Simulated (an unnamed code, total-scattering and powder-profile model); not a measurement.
## One structure, several PDFs: MgMn2Al2

Space group I4/mmm (no. 139), a = 3.8640 Å, c = 11.4939 Å.

| site | atom | x | y | z |
| --- | --- | --- | --- | --- |
| 4d | Mn | 0 | 1/2 | 1/4 |
| 4e | Al | 1/2 | 1/2 | 0.1109 |
| 2a | Mg | 0 | 0 | 0 |

The structure is made up (other elements in a known structure type) and was relaxed with DFT (PBE) in that symmetry; it need not be stable.

G(r) = 4πr[ρ(r) − ρ₀] is calculated in real space: each pair gives a Gaussian of variance (Ui + Uj)(1 − δ₂/r² + Qbroad²r²) and weight bi bj/⟨b⟩², damped by exp(−(Qdamp r)²/2) and cut at Qmax. Base settings: X-ray weights (bi = Z), Uiso Mn 0.0071, Al 0.0105, Mg 0.0116 Å², Qmax 24 Å⁻¹, Qdamp 0.03 Å⁻¹, Qbroad 0.01 Å⁻¹, δ₂ 1 Å², r up to 10.0 Å.

Maxima of clear prominence from the shortest distance on (24 at most), r in Å (G in Å⁻²): 2.63 (3.8), 3.46 (0.2), 3.86 (1.0), 4.59 (4.0), 5.21 (0.0), 6.06 (5.1), 7.03 (1.2), 7.61 (-0.9), 8.42 (5.7).

Change: the Al site 2 moved by 0.1036 Å.

Maxima: 2.67 (5.0), 3.46 (0.2), 3.86 (1.0), 4.58 (3.2), 5.21 (0.0), 6.05 (4.4), 7.03 (1.2), 8.42 (4.9). Against the base, the maximum nearest 2.63 Å goes from 3.8 to 5.0 Å⁻² (shells may merge or split there), the r.m.s. of G beyond 7.0 Å goes from 2.88 to 2.90 and the largest change of G is -1.4 Å⁻², at 2.5 Å. Distances to the moved atoms change, so their peaks shift or split.

Cost of the run (unnamed code, cell relaxation, PBE, spin-polarised, MgMn2Al2, 5 atoms, k-mesh 9×9×9, cutoff 420 eV): 20 s of wall time on 4 threads of AMD EPYC 9B45 (Zen 5), shared host.

[A formula made up here can match a known compound.]
